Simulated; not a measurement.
# GaBi (model cell, started as NiAs type): phonon inputs changed

Aim: a phonon run on GaBi (model cell, started as NiAs type) at the usual settings, then tests of other inputs against it.

Main program and level: unnamed code; DFT PBEsol, scalar-relativistic, plane waves, PAW; PAW set soft_1.

The structure was built from a prototype and need not be the compound's stable phase.

## 1. The starting structure

The structure is hexagonal, space group P6_3/mmc (No. 194). The conventional cell has a = 4.185 Å, b = 4.185 Å, c = 6.826 Å, α = 90.00°, β = 90.00°, γ = 120.00°. Nearest to Ga lie 6 Bi at 2.96 Å. Bi has 6 Ga at 2.96 Å nearest. Farther neighbours are not listed.

## 2. Modes at Γ

The cell comes from relaxations at this level that are not shown. The zone centre comes first: it holds the modes that light can see, as far as symmetry allows. No field response is asked, since the mesh shows no gap.

Input file input.yaml:

```yaml
crystal:
  lattice:
    - [4.1846519408, 0.0, 0.0]
    - [-2.0923259704, 3.6240148867, 0.0]
    - [0.0, 0.0, 6.8256204169]
  atoms:
    - { symbol: Ga, position: [0.0, 0.0, 0.0] }
    - { symbol: Ga, position: [0.0, 0.0, 0.5] }
    - { symbol: Bi, position: [0.3333333333, 0.6666666667, 0.25] }
    - { symbol: Bi, position: [0.6666666667, 0.3333333333, 0.75] }
kpoints:
  mp_grid: { grid: [12, 12, 6] }
hamiltonian:
  xc: pbesol
  pseudopotentials: { kind: paw, paw: { folder: soft_1 }, xc_functional: pbe }
scf:
  occupations: { method: methfessel_paxton, width: 0.2 }
output:
  eigenvalues: true
phonons:
  method: dfpt
```

The run is started by

```bash
> dft run input.yaml --threads 4 --pin off --max-ram 10240MiB --backend cpu --events-out ev --progress --plain --runs-dir out
```

Numbers of over 12 decimals in the logs are rounded to 6 here.

The log of the run:

```text
Engine: dft, aarch64-unknown-linux-gnu
Pseudopotentials: kind: paw
Pseudopotential: Ga, paw, valence charge 13, recommended cutoff 420 eV (normal), soft_1/Ga.paw
Pseudopotential: Bi, paw, valence charge 15, recommended cutoff 420 eV (normal), soft_1/Bi.paw
Functional definition: PBEsol
  exchange = pbesol_x
  correlation = pbesol_c
Crystal: 4 atoms, lattice volume = 103.512 Å³
Basis set: ecut = 420 eV, 1985 PW (Γ), exchange–correlation on 60×60×96 points (8 copies of the dense FFT grid, shifted against one another)
Bands: 34, of which v1, the nominal top of the filled ones, is band 28 counted from 1 (27 counted from 0)
Symmetry: 24 space group operations
k-points: 242 of 864 (irreducible under 2 space group operations, time reversal used)
Non-local potential: Ga, projectors of the file, l = 0: 2, l = 1: 2, l = 2: 3, l = 3: 1
Non-local potential: Bi, projectors of the file, l = 0: 2, l = 1: 2, l = 2: 2, l = 3: 1
PAW form: soft (Blöchl's): semilocal exchange-correlation on the pseudo side does not see the compensation charge
PAW frozen core: Ga, regenerated for the run's functional, and the local potential with it (the file was generated under x = pbe(κ = 0.804, μ = 0.219515), c = pbe(β = 0.066725))
PAW frozen core: Bi, regenerated for the run's functional, and the local potential with it (the file was generated under x = pbe(κ = 0.804, μ = 0.219515), c = pbe(β = 0.066725))
PAW one-centre angular grid: Ga, 590 points (default); XC on 64 Gauss nodes
PAW one-centre angular grid: Bi, 590 points (default); XC on 64 Gauss nodes
Initial density: superposition of atomic densities (chi_scale 0.1, normalization cell, long waves kept (reshape's long-wave potential 0.00 eV rms))
Initial wavefunctions: pseudopotential atomic-orbital guess
Functional: x = pbesol(κ = 0.804, μ = 0.123457), c = pbesol(β = 0.046)
SCF iter   1: F=—  HF=-31975.090687 eV  |F-HF|=—  |Δ(HF+E_count)|=         —  Δρ=2.21e-2  dr2=6.03e-1  ethr=3.10e-3  ⟨swp⟩=6.4  Hψ=32902  notcnv=0
preconditioner: auto → Kerker (q_TF=auto, 2.463 Å⁻¹)  [metal: Δε(μ)=0.010 eV  Ē_g=17.765 eV  σ=0.200 eV  W_gap=0.04  n_scr=22 (ndim 8)  ℏωp=27.3 eV  f_vac=0.000  D(μ)=2.45/eV (n_scr^D=22)]
SCF iter   2: F=—  HF=-31974.966674 eV  |F-HF|=—  |Δ(HF+E_count)|=   1.24e-1  S|Δr|=    0.00e0  Δρ=1.34e-2  dr2=2.40e-1  ethr=1.08e-3  ⟨swp⟩=1.0  Hψ=10164  notcnv=0
SCF iter   3: F=—  HF=-31974.891261 eV  |F-HF|=—  |Δ(HF+E_count)|=   7.54e-2  S|Δr|=    0.00e0  Δρ=1.95e-3  dr2=6.43e-3  ethr=4.29e-4  ⟨swp⟩=2.7  Hψ=13833  notcnv=0
SCF iter   4: F=—  HF=-31974.891998 eV  |F-HF|=—  |Δ(HF+E_count)|=   7.37e-4  S|Δr|=    0.00e0  Δρ=1.65e-3  dr2=2.20e-3  ethr=1.15e-5  ⟨swp⟩=2.0  Hψ=12403  notcnv=0
SCF iter   5: F=—  HF=-31974.890745 eV  |F-HF|=—  |Δ(HF+E_count)|=   1.25e-3  S|Δr|=    0.00e0  Δρ=5.43e-4  dr2=5.94e-4  ethr=3.93e-6  ⟨swp⟩=2.0  Hψ=11429  notcnv=0
SCF iter   6: F=—  HF=-31974.890738 eV  |F-HF|=—  |Δ(HF+E_count)|=   6.63e-6  S|Δr|=    0.00e0  Δρ=1.63e-4  dr2=3.38e-5  ethr=1.06e-6  ⟨swp⟩=2.0  Hψ=9002  notcnv=0
SCF iter   7: F=—  HF=-31974.890738 eV  |F-HF|=—  |Δ(HF+E_count)|=   4.53e-7  S|Δr|=    0.00e0  Δρ=4.46e-5  dr2=3.10e-6  ethr=6.03e-8  ⟨swp⟩=3.0  Hψ=15115  notcnv=0
SCF iter   8: F=—  HF=-31974.890748 eV  |F-HF|=—  |Δ(HF+E_count)|=   9.89e-6  S|Δr|=    0.00e0  Δρ=1.16e-5  dr2=1.80e-7  ethr=5.53e-9  ⟨swp⟩=2.0  Hψ=12626  notcnv=0  defer=203
SCF iter   9: F=—  HF=-31974.890748 eV  |F-HF|=—  |Δ(HF+E_count)|=   1.11e-8  S|Δr|=    0.00e0  Δρ=2.94e-6  dr2=1.12e-8  ethr=3.22e-10  ⟨swp⟩=2.4  Hψ=14202  notcnv=0  defer=203
SCF iter  10: F=—  HF=-31974.890748 eV  |F-HF|=—  |Δ(HF+E_count)|=   1.51e-9  S|Δr|=    0.00e0  Δρ=6.15e-7  dr2=3.58e-10  ethr=2.00e-11  ⟨swp⟩=2.0  Hψ=10096  notcnv=0  defer=203
SCF iter  11: F=—  HF=-31974.890748 eV  |F-HF|=—  |Δ(HF+E_count)|=  2.18e-11  S|Δr|=    0.00e0  Δρ=1.39e-7  dr2=3.27e-11  ethr=1.00e-12  ⟨swp⟩=1.9  Hψ=8760  notcnv=0  defer=203
SCF iter  12: F=-31974.890748 eV  HF=-31974.890748 eV  |F-HF|=7.28e-12  |Δ(HF+E_count)|=  1.09e-11  S|Δr|=    0.00e0  Δρ=2.45e-8  dr2=8.91e-13  ethr=1.00e-12  ⟨swp⟩=9.0  Hψ=38989  notcnv=0
SCF 1 converged in 12 iterations: F = -31974.890748 eV  dr2 = 8.91e-13
  greatest PAW one-centre occupation: 0.995 electrons in one spin orbital (limit 2), on the Ga atom at site 1 (counted from 0), in its partial waves of l = 2
DFPT response loops at Γ: preconditioner auto → Kerker (q_TF=auto, 2.463 Å⁻¹) (partly filled bands, converged f_vac=0.000); β = 1.00, the filter's whole step (`scf.mixing.beta` (0.50) is not read by the response loops under this deck's `scf.mixing.preconditioner`; to damp them name `kerker` or `kerker_dos`, under which they read `scf.mixing.beta`, and type it under 1.00, their step now; both keys bind the ground state too); Broyden in place of MSR1
SCF converged after 12 iterations
Stability not checked: this state was not tested for a lower state beside it, because cold or Methfessel-Paxton smearing, or corrected tetrahedra, fill the levels in a way that the test cannot read (fill_not_monotonic; see scf.lower_state_search)
Free energy (F): -31974.890748 eV
Harris-Foulkes:  -31974.890748 eV  (|F-HF|=7.28e-12)
Internal energy: -31974.887122 eV  (E = F + TS)
E sigma→0 (E₀):  -31974.889841 eV
Entropy (-TS):   -0.003626 eV (-0.907 meV/atom)
Fermi energy:    10.167223 eV
--- Per-component energies (eV) ---
  E_band       = -263.708235
  E_kinetic    = 732.262173
  E_local      = -5319.032890  (includes V_loc(G=0)·N_el)
  E_nonlocal   = 628.965567
  E_hartree    = 2727.589778
  E_xc         = -427.067817
  E_vxc        = -374.544392  (∫ρ·V_xc dr)
  E_paw        = -24912.935116  (= ΣΔE_a)
  E_vpaw       = -1386.538255  (= ΣTr[D̂ρ^β])
  E_aug_tail   = -0.000029  (compensation charges beyond the density's cutoff)
  E_ewald      = -5406.574336
  E_core_change = 1.905547  (= ΣΔE_core)
  E_smearing   = -0.003626  (= −TS)
  E_closure    = -0.000000  (closes the sum)
  Σ components = -31974.890748   (vs F -31974.890748, Δ=0.00e0)
--- Band table (eV; the first three rows and the last of 242) ---
  k-point 0: bands = [... 24 lower, 10.0634, 10.0634, 10.6084, 10.7076, 10.7076, 11.6360, 13.4816, 13.4816, ... 2 higher]
  k-point 1: bands = [... 24 lower, 10.1092, 10.1092, 10.6317, 10.6735, 10.6735, 11.5334, 13.4636, 13.4636, ... 2 higher]
  k-point 2: bands = [... 24 lower, 10.2350, 10.2350, 10.5683, 10.5683, 10.7549, 11.2801, 13.4931, 13.4931, ... 2 higher]
  k-point 241: bands = [... 24 lower, 6.5640, 6.5640, 9.1462, 9.1462, 11.3095, 11.3095, 12.6740, 12.6740, ... 2 higher]
--- Phonons (Γ-DFPT): 4 representative perturbations + reference, on 242 of 864 k-points (Σ response iterations 13) ---
  k mesh reduced under 2 symmetry operations, with k and −k counted as one. Each operation leaves every solved perturbation unchanged. A smaller set is not used because it would not reduce the number of displacements times k-points to solve
  ASR residual: 5.290e-5 → 0.000e0 eV/Å²; symmetrization residual: 5.019e-5 eV/Å²
  ASR residual per site (eV/Å²): 5.29e-5 5.29e-5 2.10e-6 2.10e-6
  Γ frequencies (cm⁻¹): 0.00 0.00 0.00 56.15 56.15 70.60 88.32 97.35 97.35 116.40 116.40 132.76
  non-analytic LO–TO correction: not included (Born effective charges unavailable; polar crystals: no LO–TO splitting at Γ)
```

Run time: 3.4 min. Hardware: 4 threads of Arm Neoverse N1, shared host; peak memory 2.8 GiB.

The column dr2 measures how far the density is from self-consistency, as an energy; F and HF (Harris–Foulkes) agree once it is small.

Numbers from this step:

| Quantity | Value |
| --- | --- |
| volume per atom | 25.88 Å³ |
| gap on the k-mesh | 0 eV |
| sum-rule residual before enforcement | 5.29e-5 eV/Å² |
| point group | 6/mmm |
| highest optical mode at the zone centre (no LO-TO term) | 132.8 cm⁻¹ |
| lowest optical zone-centre mode | 56.15 cm⁻¹ |

Patterns of degenerate modes are one choice out of their space. Modes at Γ, with each element's share of the kinetic energy:

```csv
mode,frequency (cm⁻¹),symmetry,Ga %,Bi %
1,0.0,acoustic,25,75
2,0.0,acoustic,25,75
3,0.0,acoustic,25,75
4,56.1,E2g,0,100
5,56.1,E2g,0,100
6,70.6,B1g,0,100
7,88.3,A2u,75,25
8,97.3,E2u,100,0
9,97.3,E2u,100,0
10,116.4,E1u,75,25
11,116.4,E1u,75,25
12,132.8,B2u,100,0
```

Displacements in mode 5 (56.1 cm⁻¹), the largest set to 1:
```
Ga1  0.00  0.00  0.00
Ga2  0.00  0.00  0.00
Bi3  1.00 -0.81  0.00
Bi4 -1.00  0.81  0.00
```

Displacements in mode 9 (97.3 cm⁻¹), the largest set to 1:
```
Ga1 -0.03 -1.00  0.00
Ga2  0.03  1.00  0.00
Bi3  0.00  0.00  0.00
Bi4  0.00  0.00  0.00
```

Before it was imposed, the acoustic sum rule was missed by 5.3e-5 eV/Å². Small misses are needed for a sound result but don't prove that mesh and cutoff are converged. The lowest optical mode is real, 56.1 cm⁻¹.

## 3. Phonons on a q mesh

Stability and thermal properties need the whole zone. Linear response on a 3×3×2 q mesh gives force constants as far as a supercell of that size would.

input.yaml: that of step 2 with these lines changed.

```diff
@@ -21 +21,9 @@
   method: dfpt
+  qmesh: [3, 3, 2]
+  temperatures: { t_max: 1000, t_step: 50 }
+  qpath:
+    path:
+      - [[0.0, 0.0, 0.0], [0.5, 0.0, 0.0], [0.33333333, 0.33333333, 0.0], [0.0, 0.0, 0.0], [0.0, 0.0, 0.5], [0.5, 0.0, 0.5], [0.33333333, 0.33333333, 0.5], [0.0, 0.0, 0.5]]
+      - [[0.5, 0.0, 0.5], [0.5, 0.0, 0.0]]
+      - [[0.33333333, 0.33333333, 0.5], [0.33333333, 0.33333333, 0.0]]
+    npoints: 10
```

The log of the run:

```text
Warning: phonons: the dynamical matrix that this run interpolates holds no multipole term above the dipole-dipole one, and a site of this crystal is no centre of inversion, so its interpolated transverse optical and acoustic branches and sound speeds can stay off near Gamma, and the density of states and the thermodynamics with them. What a run solves at a wave vector of phonons.qpoints, Gamma apart, where the deck admits one, is free of this, and under fd what a larger phonons.supercell samples
[...]
Crystal: 4 atoms, lattice volume = 103.512 Å³
Basis set: ecut = 420 eV, 1985 PW (Γ), exchange–correlation on 60×60×96 points (8 copies of the dense FFT grid, shifted against one another)
Bands: 34, of which v1, the nominal top of the filled ones, is band 28 counted from 1 (27 counted from 0)
Symmetry: 24 space group operations
k-points: 76 of 864
[...]
SCF iter   1: F=—  HF=-31975.090620 eV  |F-HF|=—  |Δ(HF+E_count)|=         —  Δρ=2.21e-2  dr2=6.03e-1  ethr=3.10e-3  ⟨swp⟩=6.2  Hψ=10289  notcnv=0
[...]
SCF iter  12: F=-31974.890748 eV  HF=-31974.890748 eV  |F-HF|=3.64e-12  |Δ(HF+E_count)|=  2.55e-11  S|Δr|=    0.00e0  Δρ=2.40e-8  dr2=8.59e-13  ethr=1.00e-12  ⟨swp⟩=8.9  Hψ=12139  notcnv=0
SCF 1 converged in 12 iterations: F = -31974.890748 eV  dr2 = 8.59e-13
[...]
iter 1 solved again at ethr=1.39e-7 eV; its pass at ethr=3.10e-3 eV (dr2=7.78e-5 eV) is discarded
SCF iter   1: F=—  HF=-31974.890740 eV  |F-HF|=—  |Δ(HF+E_count)|=         —  Δρ=1.33e-6  dr2=9.57e-10  ethr=1.39e-7  ⟨swp⟩=3.0  Hψ=17100  notcnv=0
eigensolver tolerance schedule: the retry pair's looser diagonalisation over-reported the residual by 81301.08 of it (diagonalisation noise at an unbounded share of the residual, at the tolerance the schedule requests for it); recorded, not acted on — ethr = c·dr2/N_el stays at c = 1.0e-1
[...]
SCF iter   2: F=—  HF=-31974.890748 eV  |F-HF|=—  |Δ(HF+E_count)|=   7.63e-6  S|Δr|=    0.00e0  Δρ=7.90e-7  dr2=3.79e-10  ethr=1.71e-12  ⟨swp⟩=3.2  Hψ=6777  notcnv=0
[...]
SCF iter   6: F=-31974.890748 eV  HF=-31974.890748 eV  |F-HF|=0.00e0  |Δ(HF+E_count)|=  7.28e-12  S|Δr|=    0.00e0  Δρ=9.08e-8  dr2=4.31e-12  ethr=1.00e-12  ⟨swp⟩=2.1  Hψ=5125  notcnv=0
SCF 2 converged in 6 iterations: F = -31974.890748 eV  dr2 = 4.31e-12
phonons: the bands overlap, so this run is a metal and interpolates without the dipole-dipole term. If the crystal is really an insulator or semiconductor, its LO-TO splitting is missing
NSCF: frozen V_eff on 76 k-points
[...]
DFPT response loops at q = (0, 0, 0) (fractional): preconditioner auto → Kerker (q_TF=auto, 2.463 Å⁻¹) (partly filled bands, converged f_vac=0.000); β = 1.00, the filter's whole step (`scf.mixing.beta` (0.50) is not read by the response loops under this deck's `scf.mixing.preconditioner`; to damp them name `kerker` or `kerker_dos`, under which they read `scf.mixing.beta`, and type it under 1.00, their step now; both keys bind the ground state too); Broyden in place of MSR1
[...]
SCF converged after 12 iterations
[...]
Free energy (F): -31974.890748 eV
[...]
Internal energy: -31974.887122 eV  (E = F + TS)
E sigma→0 (E₀):  -31974.889841 eV
Entropy (-TS):   -0.003626 eV (-0.907 meV/atom)
Fermi energy:    10.167223 eV
[...]
--- Band table (eV; the first three rows and the last of 76) ---
  k-point 0: bands = [... 24 lower, 10.0634, 10.0634, 10.6084, 10.7076, 10.7076, 11.6360, 13.4816, 13.4816, ... 2 higher]
  k-point 1: bands = [... 24 lower, 10.1092, 10.1092, 10.6317, 10.6735, 10.6735, 11.5334, 13.4636, 13.4636, ... 2 higher]
  k-point 2: bands = [... 24 lower, 10.2350, 10.2350, 10.5683, 10.5683, 10.7549, 11.2801, 13.4931, 13.4931, ... 2 higher]
  k-point 75: bands = [... 24 lower, 5.9404, 5.9404, 10.2521, 10.2521, 10.4181, 10.4181, 12.0872, 12.0872, ... 2 higher]
--- Phonons (Γ-DFPT): 4 representative perturbations + reference (Σ response iterations 13) ---
  ASR residual: 5.418e-6 → 0.000e0 eV/Å²; symmetrization residual: 2.203e-6 eV/Å²
  ASR residual per site (eV/Å²): 5.42e-6 5.42e-6 4.38e-6 4.38e-6
[...]
--- Phonons (arbitrary-q DFPT): 6 irreducible q on the 3×3×2 mesh ---
  q = [0.0000, 0.0000, 0.0000] (star 1, of the zone-centre solve; hermiticity 1.46e-6, symmetrization 9.28e-12): -0.00 -0.00 0.00 56.15 56.15 70.60 88.32 97.35 97.35 116.40 116.40 132.76
  q = [0.0000, 0.0000, -0.5000] (star 1, 4 solved perturbations in 590 linear systems a pass and spin channel, the states on 242 of 864 k-point pairs; hermiticity 4.56e-6, symmetrization 2.14e-11): 32.92 32.92 32.92 32.92 53.76 53.76 106.43 106.43 109.03 109.03 109.03 109.03
[...]
sum rule: each row above includes the acoustic sum rule's correction from the zone centre's row sums; it moved no ω² by more than (0.15 cm⁻¹)²
  mesh force constants: q→R imaginary residual 0.00e0; ASR residual 5.418e-6 → 0.000e0 eV/Å²; symmetrization residual 5.773e-15 eV/Å²
  interpolated dispersion: 93 rows × 12 modes
  density of states and harmonic sums: on the 18×18×10 q-mesh, interpolated from the force constants of a 3×3×2 supercell (no non-analytic term)
  largest difference from the sums on the solved wave vectors: F 2.12e-1 eV, S 2.61e-4 and C_V 4.90e-5 eV/K
  zero-point energy: 0.057891 eV/cell   skipped modes (ω ≤ 0): 16, of them read as no rigid motion or as one in doubt: 13 (4.167e-2 modes/cell left out, lowest -8.85 cm⁻¹)   left out of the sums: 3.55e-3 of the cell's modes: C_V's classical limit lies that fraction below 3 k_B per atom; for a crystal, a wire or a layer, F and S can be off by more, and a phonons.interpolated_qmesh denser along its periods is the remedy for the sampling
```

It took 25 min on 4 threads; peak memory 4 GiB; 1.6 h of CPU time.

Numbers from this step:

| Item | Value |
| --- | --- |
| sum-rule residual before enforcement | 5.42e-6 eV/Å² |
| lowest frequency on the path | -8.847 cm⁻¹ |
| highest frequency on the path or at a solved wavevector | 132.8 cm⁻¹ |
| lowest mode on the q mesh (acoustic modes at Γ apart) | -8.78 cm⁻¹ |

Frequencies (cm⁻¹) solved at each irreducible wavevector; negative means imaginary. Frequencies by wavevector, by row:

```csv
q in reciprocal lattice units,star,mode 1,mode 2,mode 3,mode 4,mode 10,mode 11,mode 12
0 0 0,1,0,0,0,56.1,116.4,116.4,132.8
0 0 -0.5,1,32.9,32.9,32.9,32.9,109,109,109
0 0.3333 0,6,-2.6,25.2,34.6,49.3,121.2,126,126.7
0 0.3333 -0.5,6,20.4,20.4,41.5,41.5,115,121.8,121.8
0.3333 0.3333 0,2,-8.8,43.8,43.8,57.9,118.4,118.4,130.1
0.3333 0.3333 -0.5,2,16.3,16.3,31.6,31.6,116,130.8,130.8
```

Symmetry leaves 6 wavevectors to solve. The lowest mode among them, the acoustic zeros apart, lies at q = (0.333, 0.333, 0) and is slightly imaginary, 8.8i cm⁻¹, too near zero to call.

[end of part 1 of 2]

[Logs are printed without paths, hosts, clocks, repeated set-up lines and the standing remarks that a program may print on its own settings, such as how far it seeks lower states.]

[Hosts, paths, dates, database ids (printed as entryN), source tags and the programs' standing remarks are cut or masked in the printed files.]
